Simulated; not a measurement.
# Simulated STM of Rh(100)-c(2x2)-Pb surface alloy, part 2 of 3

What would an STM show on Rh(100)-c(2x2)-Pb surface alloy at several biases?

Plane-wave DFT, LDA, built-in PAW (the session's first sound run).

So far, work function, upper face (eV): step 2 (relaxation) 4.41.

## Step 3: Band densities for the images

This step: plane-wave DFT, LDA, built-in PAW; Tersoff-Hamann images.

In the Tersoff-Hamann model the current follows the density of the states between the Fermi level and the bias, at the tip's place. That density is a faint tail, so the mesh is dense, empty bands are added and converged tightly, and narrow windows give the spectrum.

The input, input.yaml:

```yaml
crystal:
  lattice:
    - [3.8, 0.0, 0.0]
    - [0.0, 3.8, 0.0]
    - [0.0, 0.0, 23.064]
  atoms:
    - { symbol: Rh, position: [0.0, 0.5, 0.3685397156] }
    - { symbol: Rh, position: [0.5, 0.0, 0.3685397156] }
    - { symbol: Rh, position: [0.0, 0.0, 0.4509191814] }
    - { symbol: Rh, position: [0.5, 0.5, 0.4509191814] }
    - { symbol: Rh, position: [0.0, 0.5, 0.5294569041] }
    - { symbol: Rh, position: [0.5, 0.0, 0.5294569041] }
    - { symbol: Rh, position: [0.0, 0.0, 0.61087439] }
    - { symbol: Pb, position: [0.5, 0.5, 0.6312391159] }
kpoints:
  mp_grid: { grid: [16, 16, 1] }
hamiltonian:
  xc: lda
scf:
  occupations: { method: fermi_dirac, width: 0.05 }
  convergence: { dr2_threshold: 1.0e-09 }
  n_extra_bands: 18
efield:
  axis: 3
  dipole_correction: true
  ramp_position: 0.97
  ramp_width: 0.06
output:
  band_densities:
    - { e_range: [-0.1, 0] }
    - { e_range: [-0.5, 0] }
    - { e_range: [-1.0, 0] }
    - { e_range: [0, 0.1] }
    - { e_range: [0, 0.5] }
    - { e_range: [0, 1.0] }
    - { e_range: [-2.0, -1.8] }
    - { e_range: [-1.8, -1.6] }
    - { e_range: [-1.6, -1.4] }
    - { e_range: [-1.4, -1.2] }
    - { e_range: [-1.2, -1.0] }
    - { e_range: [-1.0, -0.8] }
    - { e_range: [-0.8, -0.6] }
    - { e_range: [-0.6, -0.4] }
    - { e_range: [-0.4, -0.2] }
    - { e_range: [-0.2, 0.0] }
    - { e_range: [0.0, 0.2] }
    - { e_range: [0.2, 0.4] }
    - { e_range: [0.4, 0.6] }
    - { e_range: [0.6, 0.8] }
    - { e_range: [0.8, 1.0] }
    - { e_range: [1.0, 1.2] }
    - { e_range: [1.2, 1.4] }
    - { e_range: [1.4, 1.6] }
    - { e_range: [1.6, 1.8] }
    - { e_range: [1.8, 2.0] }
  band_residual_tolerance: 0.0001
  dos: { projected: true, e_range: [-5, 4] }
  write_potential: true
  write_density: true
  volumetric_format: npy
```

Command:

```sh
$ dft run input.yaml --threads 2 --pin off --max-ram 3072MiB --backend cpu --events-out ev --progress --plain --runs-dir out
```

Numbers of over 12 decimals in the logs are rounded to 6 here.

The log of the run:

```text
[...]
Crystal: 8 atoms, lattice volume = 333.044 Å³
Basis set: ecut = 420 eV, 6501 PW (Γ)
Bands: 85, of which v1, the nominal top of the filled ones, is band 67 counted from 1 (66 counted from 0)
Symmetry: 8 space group operations
[...]
k-points: 45 of 256
[...]
SCF iter   1: F=—  HF=-55549.308794 eV  |F-HF|=—  |Δ(HF+E_count)|=         —  Δρ=1.48e-2  dr2=4.80e0  ethr=1.77e-3  p=0.089 e·Å  D=4.82e-2 V/Å  ΔV_dip=-1.11 eV  dr2_dipole=1.43e0  V_vac-E_F(+/−)=3.97/5.08 eV  ⟨swp⟩=8.6  Hψ=18812  notcnv=0  defer=139
[...]
SCF iter  12: F=-55549.140781 eV  HF=-55549.140781 eV  |F-HF|=4.34e-9  |Δ(HF+E_count)|=   2.26e-8  Δρ=2.58e-7  dr2=3.00e-10  ethr=1.00e-12  p=0.077 e·Å  D=4.20e-2 V/Å  ΔV_dip=-0.97 eV  dr2_dipole=4.66e-12  V_vac-E_F(+/−)=4.40/5.37 eV  ⟨swp⟩=18.2  Hψ=16452  notcnv=0
SCF 1 converged in 12 iterations: F = -55549.140781 eV  dr2 = 3.00e-10
[...]
SCF converged after 12 iterations
Free energy (F): -55549.140781 eV
[...]
Internal energy: -55549.056827 eV  (E = F + TS)
E sigma→0 (E₀):  -55549.098804 eV
Entropy (-TS):   -0.083954 eV (-10.494 meV/atom)
Fermi energy:    4.248218 eV
Dipole field:    D = 0.042044 V/Å  (p = 0.077383 e·Å, saw-weighted, corrected)
Work function:   Φ+ = 4.3988 eV   Φ− = 5.3686 eV
[...]
--- Band table (eV; the first three rows and the last of 45) ---
  k-point 0: bands = [... 63 lower, 4.2926, 4.3217, 4.6249, 4.8655, 4.8718, 4.8718, 5.1675, 5.3153, ... 14 higher]
  k-point 1: bands = [... 63 lower, 4.2691, 4.3387, 4.5880, 4.6902, 4.8499, 4.8675, 5.0487, 5.2249, ... 14 higher]
  k-point 2: bands = [... 63 lower, 4.1906, 4.4115, 4.5094, 4.5746, 4.6867, 4.8747, 4.8928, 5.0400, ... 14 higher]
  k-point 44: bands = [... 63 lower, 3.9834, 4.0679, 4.4602, 4.4602, 4.6250, 4.8216, 5.0392, 5.0392, ... 14 higher]
--- Band densities, each state counted as filled ---
  window                                       electrons  max residual (eV)  cut levels
  e_range: [-0.1, 0]                            0.531250             4.5e-6           0
  e_range: [-0.5, 0]                            5.531250             4.5e-6           0
  e_range: [-1, 0]                             11.937500             4.5e-6           0
  e_range: [0, 0.1]                             1.421875             1.8e-5           0
  e_range: [0, 0.5]                             5.906250             3.8e-5           0
  e_range: [0, 1]                              10.304688             5.0e-5           0
  e_range: [-2, -1.8]                           2.265625             3.0e-6           0
  e_range: [-1.8, -1.6]                         1.789062             2.8e-6           0
  e_range: [-1.6, -1.4]                         2.507812             2.8e-6           0
  e_range: [-1.4, -1.2]                         2.078125             3.0e-6           0
  e_range: [-1.2, -1]                           2.828125             3.2e-6           0
  e_range: [-1, -0.8]                           2.507812             3.0e-6           0
  e_range: [-0.8, -0.6]                         2.664062             3.0e-6           0
  e_range: [-0.6, -0.4]                         2.460938             3.2e-6           0
  e_range: [-0.4, -0.2]                         2.796875             3.1e-6           0
  e_range: [-0.2, 0]                            1.507812             4.5e-6           0
  e_range: [0, 0.2]                             2.421875             2.6e-5           0
  e_range: [0.2, 0.4]                           2.703125             3.8e-5           0
  e_range: [0.4, 0.6]                           1.789062             5.0e-5           0
  e_range: [0.6, 0.8]                           2.429688             4.7e-5           0
  e_range: [0.8, 1]                             0.960938             4.3e-5           0
  e_range: [1, 1.2]                             0.664062             4.9e-5           0
  e_range: [1.2, 1.4]                           0.750000             3.4e-5           0
  e_range: [1.4, 1.6]                           0.632812             4.8e-5           0
  e_range: [1.6, 1.8]                           0.406250             2.9e-5           0
  e_range: [1.8, 2]                             0.664062             3.5e-5           0
```

Run time: 3.7 min. Hardware: 2 threads of Arm Neoverse N1, shared host; peak memory 1.5 GiB; 7.1 min of CPU time.

In the SCF lines HF is the Harris–Foulkes energy and dr2 the Hartree energy of the density residual, in eV; the loop may stop once dr2 is under the threshold and the program's other checks hold. Hψ counts applications of the Hamiltonian.

This step gave:

```
energy at zero smearing        : -55549.0988 eV
work function, upper face      : 4.399 eV
work function, lower face      : 5.369 eV
dipole along the normal        : 0.07738 e·Å
decay constant at -0.1 V       : 1.137 Å⁻¹
decay constant at -0.5 V       : 1.207 Å⁻¹
decay constant at -1 V         : 1.216 Å⁻¹
decay constant at +0.1 V       : 1.176 Å⁻¹
decay constant at +0.5 V       : 1.143 Å⁻¹
decay constant at +1 V         : 1.082 Å⁻¹
step between the vacuum levels : -0.9697 eV
```

Tip height over the top atom over a1 and a2. Constant current at the density 7.158e-06 e/Å^3, sample bias +0.5 V.

Ten even steps from '_' (4.477 Å) to '@' (4.522 Å):
```
@@@@%%%%##**++==--::....________....::--==++**##%%%%@@
%%%%%%####**++==--::....________....::--==++**####%%%%
%%%%######**++==----::............::----==++**######%%
########****++====----::::::::::::----====++****######
**********++++======----------------======++++********
++++++++++++++++========================++++++++++++++
============++++++++++++++++++++++++++++++++==========
--------======++++++****************++++++======------
::::::----====++++****############****++++====----::::
......::----==++****####%%%%%%%%####****++==----::....
__......::--==++**####%%@@@@@@@@%%####**++==--::......
______..::--==++**##%%@@@@@@@@@@@@%%##**++==--::..____
______..::--==++**##%%@@@@@@@@@@@@%%##**++==--::..____
______..::--==++**##%%@@@@@@@@@@@@%%##**++==--::..____
______..::--==++**##%%@@@@@@@@@@@@%%##**++==--::..____
__......::--==++**####%%@@@@@@@@%%####**++==--::......
......::----==++****####%%%%%%%%####****++==----::....
::::::----====++++****############****++++====----::::
--------======++++++****************++++++======------
============++++++++++++++++++++++++++++++++==========
++++++++++++++++========================++++++++++++++
**********++++======----------------======++++********
########****++====----::::::::::::----====++****######
%%%%######**++==----::............::----==++**######%%
%%%%%%####**++==--::....________....::--==++**####%%%%
@@@@%%%%##**++==--::....________....::--==++**##%%%%@@
@@@@%%%%##**++==--::..____________..::--==++**##%%%%@@
```
Columns: a1 from 0 to 0.963; rows upwards: a2 from 0 to 0.963.

Tip height over the top atom over a1 and a2. Constant current at the density 1.831e-05 e/Å^3, sample bias +1 V.

Ten even steps from '_' (4.485 Å) to '@' (4.540 Å):
```
@@@@@@%%%%##**++--::..____________..::--++**##%%%%@@@@
@@@@@@%%##**++==--::..____________..::--==++**##%%@@@@
@@%%%%%%##**++==--::..____________..::--==++**##%%%%%%
%%%%####**++++==--::..____________..::--==++++**####%%
####****++++==--::::..____________..::::--==++++****##
****++++++==----::....____________....::----==++++++**
++++======----::....________________....::----======++
----------::::......________________......::::--------
::::::::::::......____________________......::::::::::
..............____________________________............
______________________________________________________
______________________________________________________
______________________________________________________
______________________________________________________
______________________________________________________
______________________________________________________
..............____________________________............
::::::::::::......____________________......::::::::::
----------::::......________________......::::--------
++++======----::....________________....::----======++
****++++++==----::....____________....::----==++++++**
####****++++==--::::..____________..::::--==++++****##
%%%%####**++++==--::..____________..::--==++++**####%%
@@%%%%%%##**++==--::..____________..::--==++**##%%%%%%
@@@@@@%%##**++==--::..____________..::--==++**##%%@@@@
@@@@@@%%%%##**++--::..____________..::--++**##%%%%@@@@
@@@@@@@@%%##**++--::..____________..::--++**##%%@@@@@@
```
Columns: a1 from 0 to 0.963; rows upwards: a2 from 0 to 0.963.

Tip height over the top atom over a1 and a2. Constant current at the density 7.631e-07 e/Å^3, sample bias -0.1 V.

Values in Å, 12 rows by 16 columns, each cell a mean:
```
4.533 4.531 4.526 4.518 4.509 4.500 4.492 4.487 4.485 4.489 4.495 4.503 4.513 4.522 4.528 4.532
4.527 4.525 4.520 4.513 4.506 4.498 4.492 4.487 4.486 4.489 4.494 4.501 4.509 4.517 4.522 4.526
4.515 4.514 4.511 4.506 4.501 4.496 4.491 4.488 4.488 4.489 4.493 4.498 4.503 4.508 4.512 4.515
4.502 4.502 4.500 4.498 4.495 4.493 4.491 4.489 4.489 4.490 4.492 4.494 4.496 4.499 4.501 4.502
4.491 4.491 4.491 4.491 4.491 4.490 4.490 4.490 4.490 4.490 4.490 4.490 4.491 4.491 4.491 4.491
4.486 4.486 4.486 4.488 4.488 4.489 4.490 4.491 4.491 4.490 4.490 4.489 4.488 4.487 4.486 4.486
4.487 4.488 4.488 4.489 4.489 4.490 4.490 4.491 4.491 4.490 4.490 4.489 4.489 4.488 4.488 4.488
4.496 4.495 4.495 4.494 4.493 4.491 4.490 4.490 4.490 4.490 4.491 4.492 4.493 4.494 4.495 4.495
4.508 4.507 4.505 4.502 4.498 4.494 4.491 4.489 4.488 4.489 4.492 4.495 4.499 4.503 4.506 4.508
4.521 4.519 4.515 4.510 4.503 4.497 4.491 4.488 4.487 4.489 4.494 4.499 4.506 4.512 4.517 4.520
4.530 4.528 4.523 4.516 4.507 4.499 4.492 4.487 4.486 4.489 4.494 4.502 4.511 4.519 4.525 4.529
4.535 4.532 4.527 4.519 4.509 4.500 4.492 4.487 4.485 4.488 4.495 4.504 4.513 4.523 4.530 4.534
```
Columns: a1 from 0 to 0.963; rows upwards: a2 from 0 to 0.963.

Tip height over the top atom over a1 and a2. Constant current at the density 5.167e-06 e/Å^3, sample bias -1 V.

Ten even steps from '0' (4.46 Å) to '9' (4.56 Å):
```
999988765443333334456788999
999987765443322334456778999
999887665433222233456678899
888877654433222233445677888
887776554332222223345567778
777665544322211222344556677
666655443222111122234455666
555544432211111111223444555
544443322111000011122334444
444333221110000001112233344
333332221100000000112223333
333222211000000000011222233
332222111000000000011122223
332222111000000000011122223
333222211000000000011222233
333332221100000000112223333
444333221110000001112233344
544443322111000011122334444
555544432211111111223444555
666655443222111122234455666
777665544322211222344556677
887776554332222223345567778
888877654433222233445677888
999887665433222233456678899
999987765443322334456778999
999988765443333334456788999
999988765543333334556788999
```
Columns: a1 from 0 to 0.963; rows upwards: a2 from 0 to 0.963.

Density over a1 and a2. Constant height 4.5 Å over the top atom, sample bias -0.1 V.

Ten even steps from '_' (7.38 × 1e-7 e/Å³) to '@' (8.28 × 1e-7 e/Å³):
```
@@@@@@%%####++==--::..____________..::--==++####%%@@@@
@@@@@@%%##**++==--::..____________..::--==++**##%%@@@@
%%%%%%####**++==--::..____________..::--==++**####%%%%
%%######**++==----::..____________..::----==++**######
####****++++==--::::..____________..::::--==++++****##
**++++++====----::....____________....::----====++++++
========------::::....____________....::::------======
----------::::::......____________......::::::--------
::::::::::::..........____________..........::::::::::
....................________________..................
______________________________________________________
__________________________....________________________
________________________........______________________
________________________........______________________
__________________________....________________________
______________________________________________________
....................________________..................
::::::::::::..........____________..........::::::::::
----------::::::......____________......::::::--------
========------::::....____________....::::------======
**++++++====----::....____________....::----====++++++
####****++++==--::::..____________..::::--==++++****##
%%######**++==----::..____________..::----==++**######
%%%%%%####**++==--::..____________..::--==++**####%%%%
@@@@@@%%##**++==--::..____________..::--==++**##%%@@@@
@@@@@@%%####++==--::..____________..::--==++####%%@@@@
@@@@@@%%%%##**==--::..____________..::--==**##%%%%@@@@
```
Columns: a1 from 0 to 0.963; rows upwards: a2 from 0 to 0.963.

The local density of states 4 A over the top atom by energy, zero at the Fermi level; values in e/(Å³ eV):

| energy (eV) | mean over the cell | over Pb (atom 8) | over Rh (atom 7) |
| --- | --- | --- | --- |
| -1.90 | 1.3e-5 | 1.6e-5 | 1.1e-5 |
| -1.70 | 3.3e-6 | 4.3e-6 | 2.6e-6 |
| -1.50 | 1.3e-5 | 1.4e-5 | 1.3e-5 |
| -1.30 | 6.4e-6 | 7.0e-6 | 6.8e-6 |
| -1.10 | 4.3e-5 | 4.2e-5 | 5.0e-5 |
| -0.90 | 1.5e-5 | 1.5e-5 | 1.6e-5 |
| -0.70 | 8.8e-6 | 9.5e-6 | 9.1e-6 |
| -0.50 | 2.0e-5 | 1.2e-5 | 2.8e-5 |
| -0.30 | 1.7e-5 | 1.3e-5 | 2.3e-5 |
| -0.10 | 2.7e-5 | 3.0e-5 | 2.8e-5 |
| -0.05 | 2.4e-5 | 2.4e-5 | 2.6e-5 |
| 0.05 | 5.5e-5 | 4.9e-5 | 6.8e-5 |
| 0.10 | 4.5e-5 | 4.7e-5 | 5.0e-5 |
| 0.30 | 5.8e-5 | 7.0e-5 | 5.5e-5 |
| 0.50 | 1.8e-5 | 1.5e-5 | 2.2e-5 |
| 0.70 | 5.7e-5 | 5.3e-5 | 6.5e-5 |
| 0.90 | 9.5e-5 | 8.7e-5 | 1.1e-4 |
| 1.10 | 6.4e-5 | 6.8e-5 | 6.6e-5 |
| 1.30 | 9.7e-5 | 1.1e-4 | 9.6e-5 |
| 1.50 | 9.6e-5 | 1.1e-4 | 9.0e-5 |
| 1.70 | 7.8e-5 | 1.0e-4 | 6.3e-5 |
| 1.90 | 1.4e-4 | 1.6e-4 | 1.4e-4 |

States from -1 to 0 eV. Planar mean of the window's density against height over the top atom:

| height over the top atom (Å) | planar mean of the window's density (e/Å³) |
| --- | --- |
| 1.50 | 0.00567 |
| 1.75 | 0.00337 |
| 2.00 | 0.00197 |
| 2.25 | 0.00112 |
| 2.50 | 6.3e-4 |
| 2.75 | 3.5e-4 |
| 3.00 | 2.0e-4 |
| 3.25 | 1.1e-4 |
| 3.50 | 5.9e-5 |
| 3.75 | 3.2e-5 |
| 4.00 | 1.8e-5 |
| 4.25 | 9.5e-6 |
| 4.50 | 5.2e-6 |
| 4.75 | 2.8e-6 |
| 5.00 | 1.5e-6 |
| 5.25 | 8.2e-7 |
| 5.50 | 4.5e-7 |
| 5.75 | 2.4e-7 |
| 6.00 | 1.3e-7 |
| 6.25 | 7.2e-8 |
| 6.50 | 3.9e-8 |
| 6.75 | 2.1e-8 |
| 7.00 | 1.2e-8 |

(Part 2 of 3 ends here.)

[Logs are printed without paths, hosts, clocks, repeated set-up lines and the standing remarks that a program may print on its own settings, such as how far it seeks lower states.]

[Hosts, paths, dates, database ids (printed as entryN), source tags and the programs' standing remarks are cut or masked in the printed files.]
